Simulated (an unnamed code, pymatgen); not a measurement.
# An unknown phase: cell and symmetry from its lines

A single-phase powder gives the lines below with Cu Kα1 X-rays, λ = 1.54056 Å. Its formula is Cd3Mo. Its calculated density is 9.20 g/cm³.

Simulated with pymatgen: kinematic powder X-ray diffraction, neutral independent atoms without anomalous dispersion, Lorentz-polarisation factor of an unpolarised beam without monochromator; isotropic B of 0.47 Å² (Cd) and 0.51 Å² (Mo). Listed are lines of intensity 0.5 or more between 0° and 85°.

2θ in degrees (relative intensity): 36.401 (100), 40.255 (19), 43.266 (30), 60.570 (20), 62.848 (8.9), 70.656 (12), 74.857 (20), 77.319 (9.2)

Find the lattice, the cell and the symmetry.

The lines index on tetragonal axes, where 1/d² = (h² + k²)/a² + l²/c². Least squares over the listed lines gives 1/a² = 0.057267 and 1/c² = 0.012473 Å⁻².

```
2θ (°)  1/d² obs  hkl  1/d² calc
36.401   0.16442  112    0.16443
40.255   0.19957  004    0.19957
43.266   0.22906  200    0.22907
60.570   0.42863  204    0.42864
62.848   0.45813  220    0.45813
70.656   0.56356  116    0.56357
74.857   0.62256  312    0.62256
77.319   0.65771  224    0.65770
```

Cell: a = 4.1788 Å, c = 8.9539 Å; volume 156.4 Å³.

A caution: the listed lines alone also index on a primitive cell 4 times smaller. The lines that need the cell above are too weak to be listed or lie outside the range, so it follows only from the chemistry or from better data.

In the true cell: All indices obey h+k+l=2n, so the lattice is body-centred (I). The space group sets no further condition on zones or rows. Absences alone leave I4, I-4, I4/m, I422, I4mm, I-4m2, I-42m and I4/mmm; intensities must choose among them. The listed lines don't settle it: they also obey conditions that the true group lacks (for one, 0kl: l=2n; hk0: k=2n; hhl: 2h+l=4n), since the lines that break them are weak, overlapped or out of range. Groups such as I4_1/acd, I4_1cd, I4_1/amd, I4_1md, I-42d, I4cm, I-4c2 and I4/mcm, each with conditions of its own, can't be excluded from this list.

Z = ρV/(1.6605 M) = 9.20 × 156.4/(1.6605 × 433.17) = 2.00, so Z = 2.

The pattern was computed from this structure, Cd3Mo, I4/mmm (no. 139):

| site | atom | x | y | z |
| --- | --- | --- | --- | --- |
| 2b | Cd | 1/2 | 1/2 | 0 |
| 4d | Cd | 1/2 | 0 | 1/4 |
| 2a | Mo | 0 | 0 | 0 |

The structure is made up (other elements in a known structure type) and was relaxed with DFT (PBE) in that symmetry; it need not be stable.

Wall times of the underlying runs (Cd3Mo), all on 4 threads of Arm Neoverse V1, shared host:

| program | run | level | atoms | k-mesh | cutoff | wall time |
| --- | --- | --- | --- | --- | --- | --- |
| pymatgen | X-ray powder pattern | – | – | – | – | 1.6 s |
| unnamed code | cell relaxation | PBE | 4 | 9×9×9 | 420 eV | 19 s |

[Logs are printed without paths, hosts, clocks, repeated set-up lines and the standing remarks that a program may print on its own settings, such as how far it seeks lower states.]

[A formula made up here can match a known compound.]
